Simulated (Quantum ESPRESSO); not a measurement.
# SrTiO3 (cubic perovskite type): gap and tunnelling decay against the lattice constant, part 3 of 4

Wanted: energy, gap and decay constants of SrTiO3 (cubic perovskite type) over a range of lattice constants.

Quantum ESPRESSO 7.5; plane-wave DFT, PBE, GBRV ultrasoft pseudopotentials.

So far: The structure; Self-consistent run, a = 3.78 Å; Complex band structure, a = 3.78 Å.

## 4. Ground state, a = 3.901 Å

Contents of a1.scf.in:

```
&control
  prefix = 'a1.scf'
  outdir = './out'
  pseudo_dir = './pseudo'
  calculation = 'scf'
  tprnfor = .true.
/
&system
  ibrav = 0
  nat = 5
  ntyp = 3
  ecutwfc = 40
  ecutrho = 200
  occupations = 'fixed'
  nbnd = 24
/
&electrons
  conv_thr = 1e-09
  mixing_beta = 0.6
  electron_maxstep = 120
/
ATOMIC_SPECIES
  Sr  87.6200  sr_pbe_v1.uspp.F.UPF
  O   15.9990  o_pbe_v1.2.uspp.F.UPF
  Ti  47.8670  ti_pbe_v1.4.uspp.F.UPF
CELL_PARAMETERS angstrom
  3.90100000000000 0.00000000000000 0.00000000000000
  0.00000000000000 3.90100000000000 0.00000000000000
  0.00000000000000 0.00000000000000 3.90100000000000
ATOMIC_POSITIONS crystal
  Sr  0.000000000000 0.000000000000 0.000000000000
  O   0.500000000000 0.500000000000 0.000000000000
  Ti  0.500000000000 0.500000000000 0.500000000000
  O   0.500000000000 0.000000000000 0.500000000000
  O   0.000000000000 0.500000000000 0.500000000000
K_POINTS automatic
  6 6 6 0 0 0
```

The run is started by

```console
> OMP_NUM_THREADS=1 mpirun -n 2 pw.x -nk 2 -in a1.scf.in > a1.scf.out
```

Log:

```text
[banner, memory and clock lines left out]
Program PWSCF v.7.5 starts
[...]
Message from routine setup:
[...]
number of electrons       =        40.00
     number of Kohn-Sham states=           24
     kinetic-energy cutoff     =      40.0000  Ry
     charge density cutoff     =     200.0000  Ry
[...]
number of k points=    20
[...]
Dense  grid:    19213 G-vectors     FFT dimensions: (  36,  36,  36)
[...]
negative rho (up, down):  6.361E-02 0.000E+00
     Starting wfcs are   35 randomized atomic wfcs
[...]
negative rho (up, down):  6.271E-02 0.000E+00
[...]
estimated scf accuracy    <       0.95927778 Ry
[...]
negative rho (up, down):  6.278E-02 0.000E+00
[...]
estimated scf accuracy    <       4.76623638 Ry
[...]
negative rho (up, down):  6.399E-02 0.000E+00
[...]
estimated scf accuracy    <       0.19011278 Ry
[...]
negative rho (up, down):  6.481E-02 0.000E+00
[...]
estimated scf accuracy    <       0.05075434 Ry
[...]
negative rho (up, down):  6.496E-02 0.000E+00
[...]
estimated scf accuracy    <       0.00031067 Ry
[...]
negative rho (up, down):  6.493E-02 0.000E+00
[...]
estimated scf accuracy    <       0.00024408 Ry
[...]
negative rho (up, down):  6.492E-02 0.000E+00
[...]
estimated scf accuracy    <       0.00000173 Ry
[...]
negative rho (up, down):  6.492E-02 0.000E+00
[...]
estimated scf accuracy    <       0.00000725 Ry
[...]
negative rho (up, down):  6.491E-02 0.000E+00
[...]
estimated scf accuracy    <       0.00000019 Ry
[...]
negative rho (up, down):  6.491E-02 0.000E+00
[...]
estimated scf accuracy    <       0.00000001 Ry
[...]
negative rho (up, down):  6.491E-02 0.000E+00
[...]
highest occupied, lowest unoccupied level (ev):    10.1060   11.9992
!    total energy              =    -287.01178849 Ry
     estimated scf accuracy    <          7.3E-10 Ry
[...]
one-electron contribution =     -76.58899498 Ry
     hartree contribution      =      60.80717274 Ry
     xc contribution           =     -58.50527132 Ry
     ewald contribution        =    -212.72469493 Ry
     convergence has been achieved in  11 iterations
     negative rho (up, down):  6.491E-02 0.000E+00
[...]
Total force =     0.000000     Total SCF correction =     0.000000
[...]
```

Wall time 5.7 s (2 MPI ranks of Intel Xeon 6975P-C (Granite Rapids), shared host); peak memory 0.21 GiB.

This step gave:

```
free energy                          : -3904.9943 eV
valence top, on the run's zero       : 10.11 eV
conduction bottom, on the run's zero : 12.00 eV
gap by band count                    : 1.893 eV
```

## 5. Complex band structure, a = 3.901 Å

Contents of a1.cbs.in:

```
&inputcond
  outdir = './out'
  prefixl = 'a1.scf'
  band_file = 'a1.cbs'
  ikind = 0
  ewind = 4.0
  epsproj = 1e-05
  nz1 = 7
  energy0 = 6.5
  denergy = -0.25
/
3
  0.00000000 0.00000000 1.00000000
  0.50000000 0.00000000 1.00000000
  0.50000000 0.50000000 1.00000000
31
```

The run is started by

```console
> OMP_NUM_THREADS=1 mpirun -n 2 pwcond.x -in a1.cbs.in > a1.cbs.out
```

Log:

```text
[banner, memory and clock lines left out]
Program PWCOND v.7.5 starts
[citation notice left out]

[...]
./out/a1.scf.save/

[...]
negative rho (up, down):  6.491E-02 0.000E+00
     Reading collected, re-writing distributed wavefunctions

===== INPUT FILE containing the left lead =====

     GEOMETRY:

     lattice parameter (alat)  =       7.3718  a.u.
     the volume                =     400.6125 (a.u.)^3
     the cross section         =      54.3438 (a.u.)^2
     l of the unit cell        =       1.0000 (alat)
[...]
Right moving states:
   k1(2pi/a)   k2(2pi/a)   E-Ef (eV)
   0.2327518  -0.0000000  -0.7500000
   0.2327518  -0.0000000  -0.7500000
 Left moving states:
   k1(2pi/a)   k2(2pi/a)   E-Ef (eV)
  -0.2327518  -0.0000000  -0.7500000
  -0.2327518  -0.0000000  -0.7500000

---  E-Ef =   -1.0000000  k =    0.5000000   0.5000000
---  ie =         31  ik =          3
 Nchannels of the left tip =            2
 Right moving states:
   k1(2pi/a)   k2(2pi/a)   E-Ef (eV)
   0.1798543  -0.0000000  -1.0000000
   0.1798543  -0.0000000  -1.0000000
 Left moving states:
   k1(2pi/a)   k2(2pi/a)   E-Ef (eV)
  -0.1798548  -0.0000000  -1.0000000
  -0.1798548  -0.0000000  -1.0000000

[...]
```

The job ended after 69 s (2 MPI ranks; peak memory 0.18 GiB; 2.3 min of CPU time).

Read from the output:

* peak of the smallest κ at the zone centre: 0.249 Å⁻¹
* peak of the smallest κ at (1/2, 0): 0.283 Å⁻¹
* peak of the smallest κ at (1/2, 1/2): 0.341 Å⁻¹

K across = (0, 0) in the cell's reciprocal vectors; values within 0.0025 1/Å of each other count once, columns are sorted by size at each energy, a dash where no further value was kept. Im kz of the slowest decaying states against energy, zero at the highest filled level of the SCF mesh:

| energy (eV) | decay 1 (Å⁻¹) | decay 2 (Å⁻¹) | decay 3 (Å⁻¹) |
| --- | --- | --- | --- |
| -1.00 | 0.174 | 0.212 | 0.488 |
| -0.75 | 0.22 | 0.27 | 0.307 |
| -0.25 | 0.084 | 0.148 | 0.406 |
| 0.00 | 0.15 | 0.233 | 0.435 |
| 0.50 | 0.216 | 0.267 | 0.474 |
| 0.75 | 0.236 | 0.263 | 0.485 |
| 1.25 | 0.224 | 0.261 | 0.499 |
| 1.50 | 0.185 | 0.269 | 0.501 |
| 1.75 | 0.118 | 0.273 | 0.443 |
| 2.25 | 0.273 | 0.454 | 0.493 |
| 2.50 | 0.27 | 0.486 | 0.533 |
| 3.00 | 0.252 | 0.464 | 0.511 |
| 3.25 | 0.238 | 0.45 | 0.496 |
| 3.75 | 0.193 | 0.412 | 0.459 |
| 4.00 | 0.156 | 0.164 | 0.386 |
| 4.25 | 0.095 | 0.25 | 0.348 |
| 4.75 | 0.296 | 0.318 | 0.356 |
| 5.00 | 0.241 | 0.258 | 0.358 |
| 5.50 | 0.281 | 0.454 | 0.651 |
| 5.75 | 0.231 | 0.478 | 0.633 |
| 6.25 | 0.038 | 0.519 | 0.593 |
| 6.50 | 0.536 | 0.569 | 0.724 |

## 6. SCF with pw.x, a = 4.021 Å

a2.scf.in, as its differences from the input of step 4:

```diff
@@ -1,3 +1,3 @@
 &control
-  prefix = 'a1.scf'
+  prefix = 'a2.scf'
   outdir = './out'
@@ -26,5 +26,5 @@
 CELL_PARAMETERS angstrom
-  3.90100000000000 0.00000000000000 0.00000000000000
-  0.00000000000000 3.90100000000000 0.00000000000000
-  0.00000000000000 0.00000000000000 3.90100000000000
+  4.02100000000000 0.00000000000000 0.00000000000000
+  0.00000000000000 4.02100000000000 0.00000000000000
+  0.00000000000000 0.00000000000000 4.02100000000000
 ATOMIC_POSITIONS crystal
```

The run is started by

```console
> OMP_NUM_THREADS=1 mpirun -n 2 pw.x -nk 2 -in a2.scf.in > a2.scf.out
```

Log:

```text
[banner, memory and clock lines left out]
Program PWSCF v.7.5 starts
[...]
Message from routine setup:
[...]
number of electrons       =        40.00
     number of Kohn-Sham states=           24
     kinetic-energy cutoff     =      40.0000  Ry
     charge density cutoff     =     200.0000  Ry
[...]
number of k points=    20
[...]
Dense  grid:    20863 G-vectors     FFT dimensions: (  36,  36,  36)
[...]
negative rho (up, down):  6.483E-02 0.000E+00
     Starting wfcs are   35 randomized atomic wfcs
[...]
negative rho (up, down):  6.348E-02 0.000E+00
[...]
estimated scf accuracy    <       0.98123899 Ry
[...]
negative rho (up, down):  6.325E-02 0.000E+00
[...]
estimated scf accuracy    <       8.68634042 Ry
[...]
negative rho (up, down):  6.435E-02 0.000E+00
[...]
estimated scf accuracy    <       0.24188424 Ry
[...]
negative rho (up, down):  6.514E-02 0.000E+00
[...]
estimated scf accuracy    <       0.09028904 Ry
[...]
negative rho (up, down):  6.534E-02 0.000E+00
[...]
estimated scf accuracy    <       0.00509507 Ry
[...]
negative rho (up, down):  6.532E-02 0.000E+00
[...]
estimated scf accuracy    <       0.00005818 Ry
[...]
negative rho (up, down):  6.532E-02 0.000E+00
[...]
estimated scf accuracy    <       0.00000441 Ry
[...]
negative rho (up, down):  6.533E-02 0.000E+00
[...]
estimated scf accuracy    <       0.00000146 Ry
[...]
negative rho (up, down):  6.532E-02 0.000E+00
[...]
estimated scf accuracy    <          9.3E-09 Ry
[...]
negative rho (up, down):  6.532E-02 0.000E+00
[...]
estimated scf accuracy    <          9.3E-09 Ry
[...]
negative rho (up, down):  6.532E-02 0.000E+00
[...]
highest occupied, lowest unoccupied level (ev):     8.8728   10.5866
!    total energy              =    -287.00513436 Ry
     estimated scf accuracy    <          4.9E-10 Ry
[...]
one-electron contribution =     -85.78661822 Ry
     hartree contribution      =      63.38242933 Ry
     xc contribution           =     -58.22466222 Ry
     ewald contribution        =    -206.37628325 Ry
     convergence has been achieved in  11 iterations
     negative rho (up, down):  6.532E-02 0.000E+00
[...]
Total force =     0.000000     Total SCF correction =     0.000000
[...]
```

It took 6 s on 2 MPI ranks; peak memory 0.22 GiB; 12 s of CPU time.

Numbers from this step:

| Property | Result |
| --- | --- |
| free energy | -3904.9038 eV |
| valence top, on the run's zero | 8.873 eV |
| conduction bottom, on the run's zero | 10.59 eV |
| gap by band count | 1.714 eV |

The run needed 11 iterations to bring the estimated error under 1e-09 Ry.

## 7. Complex bands with pwcond.x, a = 4.021 Å

a2.cbs.in, as its differences from the input of step 5:

```diff
@@ -2,4 +2,4 @@
   outdir = './out'
-  prefixl = 'a1.scf'
-  band_file = 'a1.cbs'
+  prefixl = 'a2.scf'
+  band_file = 'a2.cbs'
   ikind = 0
```

The run is started by

```console
> OMP_NUM_THREADS=1 mpirun -n 2 pwcond.x -in a2.cbs.in > a2.cbs.out
```

Log:

```text
[banner, memory and clock lines left out]
Program PWCOND v.7.5 starts
[citation notice left out]

[...]
./out/a2.scf.save/

[...]
negative rho (up, down):  6.532E-02 0.000E+00
     Reading collected, re-writing distributed wavefunctions

===== INPUT FILE containing the left lead =====

     GEOMETRY:

     lattice parameter (alat)  =       7.5986  a.u.
     the volume                =     438.7315 (a.u.)^3
     the cross section         =      57.7386 (a.u.)^2
     l of the unit cell        =       1.0000 (alat)
[...]
Right moving states:
   k1(2pi/a)   k2(2pi/a)   E-Ef (eV)
   0.2158268  -0.0000000  -0.7500000
   0.2158268  -0.0000000  -0.7500000
 Left moving states:
   k1(2pi/a)   k2(2pi/a)   E-Ef (eV)
  -0.2158269  -0.0000000  -0.7500000
  -0.2158269  -0.0000000  -0.7500000

---  E-Ef =   -1.0000000  k =    0.5000000   0.5000000
---  ie =         31  ik =          3
 Nchannels of the left tip =            2
 Right moving states:
   k1(2pi/a)   k2(2pi/a)   E-Ef (eV)
   0.1596221  -0.0000000  -1.0000000
   0.1596221  -0.0000000  -1.0000000
 Left moving states:
   k1(2pi/a)   k2(2pi/a)   E-Ef (eV)
  -0.1596222  -0.0000000  -1.0000000
  -0.1596222  -0.0000000  -1.0000000

[...]
```

The job ended after 77 s (2 MPI ranks; peak memory 0.18 GiB; 2.6 min of CPU time).

This step gave:

* peak of the smallest κ at the zone centre: 0.237 Å⁻¹
* peak of the smallest κ at (1/2, 0): 0.279 Å⁻¹
* peak of the smallest κ at (1/2, 1/2): 0.329 Å⁻¹

K across = (0, 0) in the cell's reciprocal vectors; values within 0.0025 1/Å of each other count once, columns are sorted by size at each energy, a dash where no further value was kept. Im kz of the slowest decaying states against energy, zero at the highest filled level of the SCF mesh:

```
energy (eV)  decay 1 (Å⁻¹)  decay 2 (Å⁻¹)  decay 3 (Å⁻¹)
      -1.00          0.076          0.102          0.481
      -0.75          0.232          0.271          0.499
      -0.50          0.348          0.353          0.514
      -0.25          0.101          0.172          0.398
       0.00          0.159          0.238          0.434
       0.25          0.195          0.259          0.459
       0.50          0.219          0.264          0.478
       0.75          0.236          0.256          0.491
       1.00          0.237          0.248          0.501
       1.25          0.204          0.256          0.507
       1.50          0.147           0.26          0.509
       1.75          0.261          0.509          0.528
       2.00          0.258          0.457          0.507
       2.25          0.252          0.501          0.509
       2.50          0.242          0.494          0.497
       2.75          0.227          0.483          0.616
       3.00          0.207          0.466          0.472
       3.25          0.177          0.447          0.457
       3.50          0.131          0.153          0.426
       3.75          0.167          0.253          0.401
       4.00          0.318          0.374          0.393
       4.25          0.343          0.363          0.367
       4.50          0.307          0.326          0.373
       4.75          0.266           0.28          0.318
       5.00          0.214          0.219           0.25
       5.25          0.119          0.123          0.163
       5.50           0.52          0.639           0.83
       5.75          0.093           0.54          0.618
       6.00          0.225          0.558          0.595
       6.25            0.3          0.569          0.574
       6.50          0.358          0.539          0.588
```

K across = (1/2, 0) in the cell's reciprocal vectors; values within 0.0025 1/Å of each other count once, columns are sorted by size at each energy, a dash where no further value was kept. Im kz of the slowest decaying states against energy, zero at the highest filled level of the SCF mesh:

```
energy (eV)  decay 1 (Å⁻¹)  decay 2 (Å⁻¹)  decay 3 (Å⁻¹)
      -1.00          0.421          0.591           0.66
      -0.75            0.5          0.623          0.731
      -0.25          0.197          0.239          0.605
       0.00          0.163          0.229          0.272
       0.50          0.268          0.292          0.545
       0.75          0.279          0.285          0.559
       1.25           0.24          0.291          0.565
       1.50          0.193          0.293           0.56
       1.75          0.106          0.291          0.551
       2.25           0.28          0.517          0.736
       2.50          0.268          0.491          0.738
       3.00          0.231          0.402          0.767
       3.25          0.201          0.305          0.756
       3.75          0.023          0.256           0.46
       4.00          0.237          0.323          0.489
       4.25          0.323          0.373          0.502
       4.75          0.416          0.448            0.5
       5.00          0.446          0.478          0.489
       5.50           0.21          0.449          0.493
       5.75          0.419          0.512          0.543
       6.25          0.337          0.439          0.493
       6.50           0.28          0.371          0.459
```

K across = (1/2, 1/2) in the cell's reciprocal vectors; values within 0.0025 1/Å of each other count once, columns are sorted by size at each energy, a dash where no further value was kept. Im kz of the slowest decaying states against energy, zero at the highest filled level of the SCF mesh:

```
energy (eV)  decay 1 (Å⁻¹)  decay 2 (Å⁻¹)  decay 3 (Å⁻¹)
      -1.00          0.225          0.655           1.05
      -0.75          0.251          0.673          0.964
      -0.25          0.288           0.65          0.703
       0.00          0.015          0.301          0.717
       0.50          0.319          0.739          0.786
       0.75          0.324          0.384          0.749
       1.25          0.329          0.476          0.766
       1.50          0.329          0.511          0.774
       1.75          0.327          0.541           0.78
       2.25          0.317          0.589          0.793
       2.50          0.309          0.607          0.685
       3.00          0.286          0.447          0.636
       3.25          0.258           0.27          0.648
       3.75          0.226          0.665          0.849
       4.00          0.119          0.195          0.255
       4.25          0.153          0.258          0.521
       4.75          0.338          0.648          0.695
       5.00          0.346          0.664          0.697
       5.50          0.327          0.611          0.667
       5.75          0.302          0.558          0.662
       6.25          0.214          0.412          0.641
       6.50          0.133          0.285          0.627
```

## 8. Self-consistent run, a = 4.142 Å

a3.scf.in, as its differences from the input of step 6:

```diff
@@ -1,3 +1,3 @@
 &control
-  prefix = 'a2.scf'
+  prefix = 'a3.scf'
   outdir = './out'
@@ -26,5 +26,5 @@
 CELL_PARAMETERS angstrom
-  4.02100000000000 0.00000000000000 0.00000000000000
-  0.00000000000000 4.02100000000000 0.00000000000000
-  0.00000000000000 0.00000000000000 4.02100000000000
+  4.14200000000000 0.00000000000000 0.00000000000000
+  0.00000000000000 4.14200000000000 0.00000000000000
+  0.00000000000000 0.00000000000000 4.14200000000000
 ATOMIC_POSITIONS crystal
```

The run is started by

```console
> OMP_NUM_THREADS=1 mpirun -n 2 pw.x -nk 2 -in a3.scf.in > a3.scf.out
```

Log:

```text
[banner, memory and clock lines left out]
Program PWSCF v.7.5 starts
[...]
Message from routine setup:
[...]
number of electrons       =        40.00
     number of Kohn-Sham states=           24
     kinetic-energy cutoff     =      40.0000  Ry
     charge density cutoff     =     200.0000  Ry
[...]
number of k points=    20
[...]
Dense  grid:    22983 G-vectors     FFT dimensions: (  36,  36,  36)
[...]
negative rho (up, down):  6.667E-02 0.000E+00
     Starting wfcs are   35 randomized atomic wfcs
[...]
negative rho (up, down):  6.527E-02 0.000E+00
[...]
estimated scf accuracy    <       1.01831019 Ry
[...]
negative rho (up, down):  6.483E-02 0.000E+00
[...]
estimated scf accuracy    <      17.71752813 Ry
[...]
negative rho (up, down):  6.597E-02 0.000E+00
[...]
estimated scf accuracy    <       0.29986395 Ry
[...]
negative rho (up, down):  6.682E-02 0.000E+00
[...]
estimated scf accuracy    <       0.14759844 Ry
[...]
negative rho (up, down):  6.709E-02 0.000E+00
[...]
estimated scf accuracy    <       0.03077046 Ry
[...]
negative rho (up, down):  6.711E-02 0.000E+00
[...]
estimated scf accuracy    <       0.00251750 Ry
[...]
negative rho (up, down):  6.714E-02 0.000E+00
[...]
estimated scf accuracy    <       0.00002782 Ry
[...]
negative rho (up, down):  6.714E-02 0.000E+00
[...]
estimated scf accuracy    <       0.00019161 Ry
[...]
negative rho (up, down):  6.715E-02 0.000E+00
[...]
estimated scf accuracy    <       0.00000845 Ry
[...]
negative rho (up, down):  6.715E-02 0.000E+00
[...]
estimated scf accuracy    <       0.00000248 Ry
[...]
negative rho (up, down):  6.715E-02 0.000E+00
[...]
estimated scf accuracy    <       0.00000076 Ry
[...]
negative rho (up, down):  6.715E-02 0.000E+00
[...]
estimated scf accuracy    <       0.00000014 Ry
[...]
negative rho (up, down):  6.715E-02 0.000E+00
[...]
estimated scf accuracy    <       0.00000002 Ry
[...]
negative rho (up, down):  6.715E-02 0.000E+00
[...]
estimated scf accuracy    <          2.0E-09 Ry
[...]
negative rho (up, down):  6.715E-02 0.000E+00
[...]
highest occupied, lowest unoccupied level (ev):     7.7677    9.3001
!    total energy              =    -286.96573830 Ry
     estimated scf accuracy    <          6.4E-10 Ry
[...]
one-electron contribution =     -94.61770935 Ry
     hartree contribution      =      65.97998725 Ry
     xc contribution           =     -57.98059106 Ry
     ewald contribution        =    -200.34742514 Ry
     convergence has been achieved in  15 iterations
     negative rho (up, down):  6.715E-02 0.000E+00
[...]
Total force =     0.000000     Total SCF correction =     0.000000
[...]
```

Elapsed: 7.8 s, on 2 MPI ranks; peak memory 0.23 GiB; 15 s of CPU time.

This step gave:

* free energy: -3904.3678 eV
* valence top, on the run's zero: 7.768 eV
* conduction bottom, on the run's zero: 9.300 eV
* gap by band count: 1.532 eV

[end of part 3 of 4]

[Logs are printed without paths, hosts, clocks, repeated set-up lines and the standing remarks that a program may print on its own settings, such as how far it seeks lower states.]

[Hosts, paths, dates, database ids (printed as entryN), source tags and the programs' standing remarks are cut or masked in the printed files.]

[Maps of the electrostatic potential energy from the unnamed code leave out the sawtooth potential of an applied field or a dipole correction, so their vacuum need not be flat; planar profiles and work functions include it.]
